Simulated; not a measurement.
# 5-layer 1T-CdF2 (AA) in a perpendicular field, part 2 of 4

Wanted: the out-of-plane response of the 5-layer 1T-CdF2 (AA). A positive field points along +c.

Plane-wave DFT, PBE-D3(BJ), built-in PAW.

So far. Step 2 (Relaxing the slab): The lattice constant a goes from 2.723 to 3.537 Å.

## 3. Single point, field 0, start network

A sawtooth potential applies the field, turning back in the middle of the vacuum. With the dipole correction the typed value is the field outside the slab. The induced dipole is small, so the SCF threshold is tight.

The cell differs from the one that the last finished run ended in (c 75.969 → 36.956 Å).

File input.yaml:

```yaml
crystal:
  lattice:
    - [3.5373746231, 0.0, 0.0]
    - [-1.7686873116, 3.0634562863, 0.0]
    - [0.0, 0.0, 36.9556699576]
  atoms:
    - { symbol: F, position: [0.6666666667, 0.3333333333, 0.2435350248] }
    - { symbol: Cd, position: [0.0, 0.0, 0.2706670933] }
    - { symbol: F, position: [0.3333333333, 0.6666666667, 0.2975602816] }
    - { symbol: F, position: [0.6666666667, 0.3333333333, 0.3586371998] }
    - { symbol: Cd, position: [0.0, 0.0, 0.3855396239] }
    - { symbol: F, position: [0.3333333333, 0.6666666667, 0.4124278218] }
    - { symbol: F, position: [0.6666666667, 0.3333333333, 0.4731127068] }
    - { symbol: Cd, position: [0.0, 0.0, 0.5] }
    - { symbol: F, position: [0.3333333333, 0.6666666667, 0.5268872932] }
    - { symbol: F, position: [0.6666666667, 0.3333333333, 0.5875721782] }
    - { symbol: Cd, position: [0.0, 0.0, 0.6144603761] }
    - { symbol: F, position: [0.3333333333, 0.6666666667, 0.6413628002] }
    - { symbol: F, position: [0.6666666667, 0.3333333333, 0.7024397184] }
    - { symbol: Cd, position: [0.0, 0.0, 0.7293329067] }
    - { symbol: F, position: [0.3333333333, 0.6666666667, 0.7564649752] }
kpoints:
  mp_grid: { grid: [18, 18, 1] }
  band_path:
    path: [[0, 0, 0], [0.5, 0, 0], [0.33333333, 0.33333333, 0], [0, 0, 0]]
    npoints: 16
hamiltonian:
  xc: pbe
  dispersion: d3bj
scf:
  occupations: { method: fermi_dirac, width: 0.02585 }
  convergence: { dr2_threshold: 1.0e-10 }
efield:
  axis: 3
  dipole_correction: true
  ramp_position: 0.97
  ramp_width: 0.06
  amplitude: 0
output:
  dos: { projected: true, e_range: [-6, 5] }
  bader: true
  write_potential: true
  write_density: true
  volumetric_format: npy
  elf: true
```

Started as:

```sh
$ dft run input.yaml --threads 4 --pin off --max-ram 12288MiB --backend cpu --events-out ev --progress --plain --runs-dir out
```

Numbers of over 12 decimals in the logs are rounded to 6 here.

What it wrote:

```text
[...]
Crystal: 15 atoms, lattice volume = 400.474 Å³
Basis set: ecut = 420 eV, 7749 PW (Γ)
Bands: 102, of which v1, the nominal top of the filled ones, is band 85 counted from 1 (84 counted from 0)
Symmetry: 6 space group operations
k-points: 37 of 324 (time reversal used)
[...]
SCF iter   1: F=—  HF=-49361.597755 eV  |F-HF|=—  |Δ(HF+E_count)|=         —  Δρ=8.99e-4  dr2=4.34e-3  ethr=1.77e-3  p=0.000 e·Å  D=8.42e-14 V/Å  ΔV_dip=-0.00 eV  dr2_dipole=8.04e-11  V_vac-E_F(+/−)=6.80/6.80 eV  ⟨swp⟩=6.2  Hψ=14172  notcnv=0  defer=73
efield: sawtooth ramp at fractional position 0.9700 (set: `efield.ramp_position`, or a place that a band, a saddle search or an elastic batch's reference lends), width 0.0600; the density the first Hamiltonian is built on has a dipole p = 0.000 e·Å; the dipole correction subtracts the counter field D = 8.42e-14 V/Å, which shifts the + side's vacuum level by -0.00 eV against the − side's; the planar-averaged density in the ramp window peaks in size at 1.5e-6 e/Å³
[...]
SCF iter   2: F=—  HF=-49361.596415 eV  |F-HF|=—  |Δ(HF+E_count)|=   1.34e-3  Δρ=5.62e-4  dr2=1.50e-3  ethr=2.55e-6  p=-0.000 e·Å  D=-1.83e-6 V/Å  ΔV_dip=0.00 eV  dr2_dipole=1.31e-11  V_vac-E_F(+/−)=6.94/6.94 eV  ⟨swp⟩=3.7  Hψ=9922  notcnv=0  defer=423
[...]
SCF iter  10: F=-49361.596792 eV  HF=-49361.596792 eV  |F-HF|=1.31e-10  |Δ(HF+E_count)|=  6.69e-10  Δρ=1.28e-7  dr2=7.12e-11  ethr=1.00e-12  p=-0.000 e·Å  D=-9.40e-8 V/Å  ΔV_dip=0.00 eV  dr2_dipole=2.82e-14  V_vac-E_F(+/−)=7.10/7.10 eV  ⟨swp⟩=11.1  Hψ=15314  notcnv=0
SCF 1 converged in 10 iterations: F = -49361.596792 eV  dr2 = 7.12e-11
[...]
NSCF: frozen V_eff on 49 k-points
efield: sawtooth ramp at fractional position 0.9700 (kept from the solve that this one continues, or follows in the run), width 0.0600; the density the first Hamiltonian is built on has a dipole p = -0.000 e·Å; the dipole correction subtracts the counter field D = -9.40e-8 V/Å, which shifts the + side's vacuum level by +0.00 eV against the − side's; the planar-averaged density in the ramp window peaks in size at 3.7e-7 e/Å³
[...]
SCF converged after 10 iterations
Free energy (F): -49361.596792 eV
[...]
Internal energy: -49361.596792 eV  (E = F + TS)
E sigma→0 (E₀):  -49361.596792 eV
Fermi energy:    0.313369 eV
Dipole field:    D = 0.000000 V/Å  (p = 0.000000 e·Å, saw-weighted, corrected)
Work function:   Φ+ = 7.0996 eV   Φ− = 7.0996 eV
Levels:          The Fermi level and band energies are counted from a zero that moves with the ramp; work functions are not
[...]
--- Band table (eV; the first three rows and the last of 37) ---
  k-point 0: bands = [... 81 lower, -1.3831, -1.3831, -1.3646, -1.3646, 1.8752, 2.1485, 2.5492, 3.0209, ... 13 higher]
  k-point 1: bands = [... 81 lower, -1.4217, -1.4097, -1.3897, -1.3706, 1.9822, 2.2457, 2.6345, 3.0945, ... 13 higher]
  k-point 2: bands = [... 81 lower, -1.4822, -1.4406, -1.4064, -1.3854, 2.2835, 2.5220, 2.8792, 3.3073, ... 13 higher]
  k-point 36: bands = [... 81 lower, -1.5611, -1.5611, -1.4866, -1.4866, 6.1866, 6.2676, 6.3910, 6.5391, ... 13 higher]
--- Bader charges: 15 sites ---
  site symbol  charge [e]  shift [e]
     0      F     -0.7206     0.0011
     1     Cd      1.4397     0.0023
     2      F     -0.7191     0.0011
     3      F     -0.7193     0.0011
     4     Cd      1.4385     0.0023
     5      F     -0.7192     0.0011
     6      F     -0.7193     0.0011
     7     Cd      1.4385     0.0023
     8      F     -0.7193     0.0011
     9      F     -0.7192     0.0011
    10     Cd      1.4385     0.0023
    11      F     -0.7193     0.0011
    12      F     -0.7191     0.0011
    13     Cd      1.4397     0.0023
    14      F     -0.7206     0.0011
  estimated error of the sums over rays = 3.3e-4 e
```

Elapsed: 2.4 min, on 4 threads of Arm Neoverse V1, shared host; peak memory 2.2 GiB.

The column dr2 measures how far the density is from self-consistency, as an energy; F and HF (Harris–Foulkes) agree once it is small.

This step gave:

| Item | Value |
| --- | --- |
| gap on the k-mesh | 3.227 eV |
| dipole along the normal | 1.45e-7 e·Å |
| gap along the path | 3.227 eV |
| smallest direct gap along the path | 3.240 eV |
| ionisation energy, upper face | 8.764 eV |
| electron affinity, upper face | 5.538 eV |
| gap, the smaller of path and mesh | 3.227 eV |

Running mean over a fixed 2.5 Å (it still follows the layers) of the planar mean; the ramp of the sawtooth is left out. The electron's electrostatic potential energy less the Fermi level by z:

```tsv
z (Å)	electron's electrostatic potential energy less the Fermi level (eV)
4	7.10
5	7.10
6	7.10
7	6.99
8	4.38
9	-0.218
10	-3.56
11	-0.289
12	2.69
13	0.801
14	-3.29
15	-1.36
16	2.33
17	1.69
18	-2.54
19	-2.35
20	1.81
21	2.25
22	-1.55
23	-3.17
24	0.987
25	2.66
26	-0.480
27	-3.55
28	-0.0151
29	4.58
30	7.01
31	7.10
32	7.10
33	7.10
```

The density of states has structure finer than the step of the table below, so its rows give means over 0.25 eV, whole bins alone (the curve runs from -6 to 3.54 eV). Peaks (eV: height): -4.370: 22.4, -3.600: 33.7, -3.020: 29.0, -2.110: 36.5, -2.000: 42.6, -1.810: 59.2, -1.750: 57.6.

The density of states by energy, zero at the Fermi level of the run, which the smearing sets inside the gap; means over each step:

energy (eV), density of states (states/eV a cell) and a bar:
```
    -5.25        0.0 
    -5.00        0.1 
    -4.75        3.1 ###
    -4.50       10.9 ##########
    -4.25       15.0 #############
    -4.00       10.8 ##########
    -3.75       16.9 ###############
    -3.50       29.1 ##########################
    -3.25       18.5 ################
    -3.00       23.0 ####################
    -2.75       17.4 ################
    -2.50       11.8 ###########
    -2.25       16.2 ##############
    -2.00       29.7 ##########################
    -1.75       33.7 ##############################
    -1.50        0.0 
    -1.25        0.0 
    -1.00        0.0 
    -0.75        0.0 
    -0.50        0.0 
    -0.25        0.0 
     0.00        0.0 
     0.25        0.0 
     0.50        0.0 
     0.75        0.0 
     1.00        0.0 
     1.25        0.0 
     1.50        0.0 
     1.75        0.2 
     2.00        0.5 
     2.25        0.6 #
     2.50        0.8 #
     2.75        1.1 #
     3.00        1.3 #
     3.25        1.6 #
```

Projected DOS per atom over height of the atomic layer and energy from the Fermi level. Layers: F Cd F F Cd F F Cd F F Cd F F Cd F from below.

Ten even steps from '0' (0.00 states/eV) to '9' (3.25 states/eV), each cell a mean:
```
000000000000000
000000000000000
000000000000000
000000000000000
000000000000000
000000000000000
000000000000000
000000000000000
000000000000000
000000000000000
000000000000000
000000000000000
939939939939939
403404404404304
605505505505506
505505606505505
616616616616616
312212212212213
212212212212212
000000000000000
000000000000000
000000000000000
```
Columns: height of the atomic layer (Å) from 9 to 28.0 (not evenly spaced); rows upwards: energy from the Fermi level (eV) from -5.96 to 3.49.

Electronic bands along the path, in eV, zero at the Fermi level of the run, which the smearing sets inside the gap:

```tsv
point	band 82	band 83	band 84	band 85	band 86	band 87	band 88	band 89
Γ	-1.70	-1.70	-1.68	-1.68	1.56	1.84	2.24	2.71
halfway	-1.84	-1.79	-1.75	-1.72	3.27	3.43	3.67	3.98
M	-1.80	-1.75	-1.70	-1.66	5.50	5.56	5.66	5.78
halfway	-1.88	-1.83	-1.79	-1.77	5.66	5.73	5.84	5.97
K	-1.87	-1.87	-1.80	-1.80	5.87	5.95	6.08	6.23
halfway	-1.85	-1.79	-1.76	-1.75	3.71	3.85	4.07	4.34
Γ	-1.70	-1.70	-1.68	-1.68	1.56	1.84	2.24	2.71
```

Valence density in the ca plane at fractional y = 0.000, with atoms of Cd within 0.2 Å of it. It is the smooth field of the valence electrons, not physical close to the nuclei.

Ten steps, logarithmic in the rise over the least value, from '0' (0 e/Å³) to '9' (23 e/Å³), each cell a mean:
```
00000000000000000000137997300000148985200000
00000000000000000000014654100000025653100000
00000000000000000000011221100000011211000000
00000000000000000000111001110000111001100000
00000000000000000000111001110000111001100001
00000000000000000000011111100000011111100000
00000000000000000000012332100000013332100000
00000000000000000000025775200000136874100000
00000000000000000000137997300000158996200000
```
Columns run along c (16.0 Å, from fractional 0.04 to 0.47 of the cell), rows up along a (3.5 Å). Atoms in or near the plane, at fractional coordinates: Cd at (0.27, 0.00), Cd at (0.39, 0.00).

ELF in the ca plane at fractional y = 0.000, with atoms of Cd within 0.2 Å of it. It is the smooth field of the valence electrons, not physical close to the nuclei.

Values, 5 rows by 16 columns, each cell a mean:
```
0.00 0.00 0.00 0.00 0.00 0.00 0.01 0.12 0.54 0.30 0.02 0.06 0.46 0.42 0.05 0.03
0.00 0.00 0.00 0.00 0.00 0.00 0.05 0.16 0.13 0.14 0.06 0.12 0.13 0.13 0.10 0.08
0.00 0.00 0.00 0.00 0.00 0.00 0.11 0.36 0.09 0.27 0.13 0.25 0.16 0.19 0.22 0.16
0.00 0.00 0.00 0.00 0.00 0.00 0.03 0.10 0.22 0.14 0.04 0.07 0.18 0.17 0.06 0.05
0.00 0.00 0.00 0.00 0.00 0.00 0.01 0.15 0.65 0.36 0.03 0.08 0.55 0.51 0.06 0.04
```
Columns run along c (16.0 Å, from fractional 0.04 to 0.47 of the cell), rows up along a (3.5 Å). Atoms in or near the plane, at fractional coordinates: Cd at (0.27, 0.00), Cd at (0.39, 0.00).

Electrostatic potential energy in the ca plane at fractional y = 0.000, with atoms of Cd within 0.2 Å of it. With pseudopotentials it is smooth inside the atoms' cores, unlike the true potential.

Values in eV, 5 rows by 16 columns, each cell a mean:
```
  7   7   7   7   7   7   7  -1 -22 -11   5   3 -19 -17   3   4
  7   7   7   7   7   7   7   5  -3   2   6   6  -1  -1   6   6
  7   7   7   7   7   7   7   6   4   5   7   6   4   4   7   7
  7   7   7   7   7   7   7   3  -9  -2   6   5  -6  -5   5   6
  7   7   7   7   7   7   6  -3 -23 -14   4   2 -21 -20   3   4
```
Columns run along c (16.0 Å, from fractional 0.04 to 0.47 of the cell; values clipped at the 3rd and 97th percentile), rows up along a (3.5 Å). Atoms in or near the plane, at fractional coordinates: Cd at (0.27, 0.00), Cd at (0.39, 0.00).

The gap is 3.23 eV, with the valence edge 8.76 eV and the conduction edge 5.54 eV under the upper vacuum level.

## 4. Single point, field 0.05 V/Å

Changes to input.yaml since step 3:

```diff
@@ -37,6 +37,4 @@
   ramp_width: 0.06
-  amplitude: 0
+  amplitude: 0.05
 output:
-  dos: { projected: true, e_range: [-6, 5] }
-  bader: true
   write_potential: true
@@ -44,2 +42 @@
   volumetric_format: npy
-  elf: true
```

What it wrote:

```text
[...]
Crystal: 15 atoms, lattice volume = 400.474 Å³
Basis set: ecut = 420 eV, 7749 PW (Γ)
Bands: 102, of which v1, the nominal top of the filled ones, is band 85 counted from 1 (84 counted from 0)
Symmetry: 6 space group operations
k-points: 37 of 324 (time reversal used)
[...]
k-point 0: bands = [... 81 lower, -1.3292, -1.3292, -1.2104, -1.2104, 1.8381, 2.1552, 2.5543, 3.0240, ... 13 higher]
  k-point 1: bands = [... 81 lower, -1.3698, -1.3367, -1.2539, -1.2175, 1.9439, 2.2526, 2.6398, 3.0977, ... 13 higher]
  k-point 2: bands = [... 81 lower, -1.4535, -1.3723, -1.3553, -1.2353, 2.2419, 2.5295, 2.8852, 3.3110, ... 13 higher]
  k-point 36: bands = [... 81 lower, -1.5591, -1.5456, -1.4042, -1.3858, 6.1091, 6.2599, 6.3954, 6.5461, ... 13 higher]
[key lines of the parts left out:]
SCF converged after 13 iterations
Free energy (F): -49361.597672 eV
Fermi energy:    0.360344 eV
Dipole field:    D = 0.015906 V/Å  (p = 0.035203 e·Å, saw-weighted, corrected)
```

Run time: 2.1 min. Hardware: 4 threads; peak memory 2 GiB; 8.4 min of CPU time.

The dipole is 0.0352 e·Å, and the gap 3.049 eV.

## 5. Single point, field -0.05 V/Å

Changes to input.yaml since step 4:

```diff
@@ -37,3 +37,3 @@
   ramp_width: 0.06
-  amplitude: 0.05
+  amplitude: -0.05
 output:
```

What it wrote:

```text
[...]
Crystal: 15 atoms, lattice volume = 400.474 Å³
Basis set: ecut = 420 eV, 7749 PW (Γ)
Bands: 102, of which v1, the nominal top of the filled ones, is band 85 counted from 1 (84 counted from 0)
Symmetry: 6 space group operations
k-points: 37 of 324 (time reversal used)
[...]
k-point 0: bands = [... 81 lower, -1.3292, -1.3292, -1.2104, -1.2104, 1.8381, 2.1552, 2.5543, 3.0240, ... 13 higher]
  k-point 1: bands = [... 81 lower, -1.3698, -1.3367, -1.2539, -1.2175, 1.9439, 2.2526, 2.6398, 3.0977, ... 13 higher]
  k-point 2: bands = [... 81 lower, -1.4535, -1.3723, -1.3553, -1.2353, 2.2419, 2.5295, 2.8852, 3.3110, ... 13 higher]
  k-point 36: bands = [... 81 lower, -1.5591, -1.5456, -1.4042, -1.3858, 6.1091, 6.2599, 6.3954, 6.5461, ... 13 higher]
[key lines of the parts left out:]
SCF converged after 13 iterations
Free energy (F): -49361.597672 eV
Fermi energy:    0.360344 eV
Dipole field:    D = -0.015906 V/Å  (p = -0.035202 e·Å, saw-weighted, corrected)
```

Elapsed: 2.1 min, on 4 threads; peak memory 2 GiB.

The dipole is -0.0352 e·Å, and the gap 3.049 eV.

## 6. Atoms held, field 0.1 V/Å

Changes to input.yaml since step 5:

```diff
@@ -35,5 +35,5 @@
   dipole_correction: true
-  ramp_position: 0.97
-  ramp_width: 0.06
-  amplitude: -0.05
+  ramp_position: 0.9532
+  ramp_width: 0.0936
+  amplitude: 0.1
 output:
```

What it wrote:

```text
[...]
Crystal: 15 atoms, lattice volume = 400.474 Å³
Basis set: ecut = 420 eV, 7749 PW (Γ)
Bands: 102, of which v1, the nominal top of the filled ones, is band 85 counted from 1 (84 counted from 0)
Symmetry: 6 space group operations
k-points: 37 of 324 (time reversal used)
[...]
k-point 0: bands = [... 81 lower, -1.2370, -1.2370, -1.0251, -1.0251, 1.7459, 2.1580, 2.5680, 3.0366, ... 13 higher]
  k-point 1: bands = [... 81 lower, -1.2765, -1.2446, -1.0681, -1.0325, 1.8496, 2.2549, 2.6541, 3.1109, ... 13 higher]
  k-point 2: bands = [... 81 lower, -1.3734, -1.2635, -1.1852, -1.0510, 2.1422, 2.5299, 2.9012, 3.3262, ... 13 higher]
  k-point 36: bands = [... 81 lower, -1.4975, -1.4760, -1.2544, -1.2235, 5.9657, 6.1982, 6.3976, 6.6037, ... 13 higher]
[key lines of the parts left out:]
SCF converged after 13 iterations
Free energy (F): -49361.600312 eV
Fermi energy:    0.405232 eV
Dipole field:    D = 0.031814 V/Å  (p = 0.070410 e·Å, saw-weighted, corrected)
```

Wall time 2.1 min (4 threads); peak memory 2 GiB; 8.4 min of CPU time.

The dipole is 0.0704 e·Å, and the gap 2.771 eV.

## 7. Atoms held, field 0.2 V/Å

Changes to input.yaml since step 6:

```diff
@@ -37,3 +37,3 @@
   ramp_width: 0.0936
-  amplitude: 0.1
+  amplitude: 0.2
 output:
```

What it wrote:

```text
[...]
Crystal: 15 atoms, lattice volume = 400.474 Å³
Basis set: ecut = 420 eV, 7749 PW (Γ)
Bands: 102, of which v1, the nominal top of the filled ones, is band 85 counted from 1 (84 counted from 0)
Symmetry: 6 space group operations
k-points: 37 of 324 (time reversal used)
[...]
k-point 0: bands = [... 81 lower, -1.0485, -1.0485, -0.6482, -0.6482, 1.4832, 2.0993, 2.6013, 3.1097, ... 13 higher]
  k-point 1: bands = [... 81 lower, -1.0863, -1.0562, -0.6910, -0.6558, 1.5836, 2.1927, 2.6879, 3.1871, ... 13 higher]
  k-point 2: bands = [... 81 lower, -1.1696, -1.0752, -0.8082, -0.6747, 1.8672, 2.4577, 2.9354, 3.4113, ... 13 higher]
  k-point 36: bands = [... 81 lower, -1.3282, -1.2907, -0.9122, -0.8618, 5.6268, 6.0202, 6.3951, 6.7748, ... 13 higher]
[key lines of the parts left out:]
SCF converged after 13 iterations
Free energy (F): -49361.610875 eV
Fermi energy:    0.461105 eV
Dipole field:    D = 0.063644 V/Å  (p = 0.140854 e·Å, saw-weighted, corrected)
```

The job ended after 2.1 min (4 threads; peak memory 2 GiB).

The dipole is 0.141 e·Å, and the gap 2.131 eV.

## 8. Atoms held, field 0.3 V/Å

Changes to input.yaml since step 7:

```diff
@@ -35,6 +35,8 @@
   dipole_correction: true
-  ramp_position: 0.9532
-  ramp_width: 0.0936
-  amplitude: 0.2
+  ramp_position: 0.9512
+  ramp_width: 0.0975
+  amplitude: 0.3
 output:
+  dos: { projected: true, e_range: [-6, 5] }
+  bader: true
   write_potential: true
@@ -42 +44,2 @@
   volumetric_format: npy
+  elf: true
```

What it wrote:

```text
[...]
Crystal: 15 atoms, lattice volume = 400.474 Å³
Basis set: ecut = 420 eV, 7749 PW (Γ)
Bands: 102, of which v1, the nominal top of the filled ones, is band 85 counted from 1 (84 counted from 0)
Symmetry: 6 space group operations
k-points: 37 of 324 (time reversal used)
[...]
1     Cd      1.4393     0.0023
     2      F     -0.7153     0.0011
     3      F     -0.7230     0.0011
     4     Cd      1.4384     0.0023
     5      F     -0.7154     0.0011
     6      F     -0.7230     0.0011
     7     Cd      1.4384     0.0023
[...]
11      F     -0.7154     0.0011
    12      F     -0.7228     0.0011
    13     Cd      1.4398     0.0023
    14      F     -0.7145     0.0012
  estimated error of the sums over rays = 3.4e-4 e
[key lines of the parts left out:]
SCF converged after 13 iterations
Free energy (F): -49361.628485 eV
Fermi energy:    0.494394 eV
Dipole field:    D = 0.095505 V/Å  (p = 0.211368 e·Å, saw-weighted, corrected)
```

Wall time 2.6 min (4 threads); peak memory 2.2 GiB.

The dipole is 0.211 e·Å, and the gap 1.441 eV.

[end of part 2 of 4]

[Logs are printed without paths, hosts, clocks, repeated set-up lines and the standing remarks that a program may print on its own settings, such as how far it seeks lower states.]

[Hosts, paths, dates, database ids (printed as entryN), source tags and the programs' standing remarks are cut or masked in the printed files.]

[Maps of the electrostatic potential energy from the program leave out the sawtooth potential of an applied field or a dipole correction, so their vacuum need not be flat; planar profiles and work functions include it.]

[The density of states shown here was stored with 400 of the rows of the run's finer table, so its peaks can read low, often by over a quarter, or be missed, and its means over a window can be off by a tenth or more.]
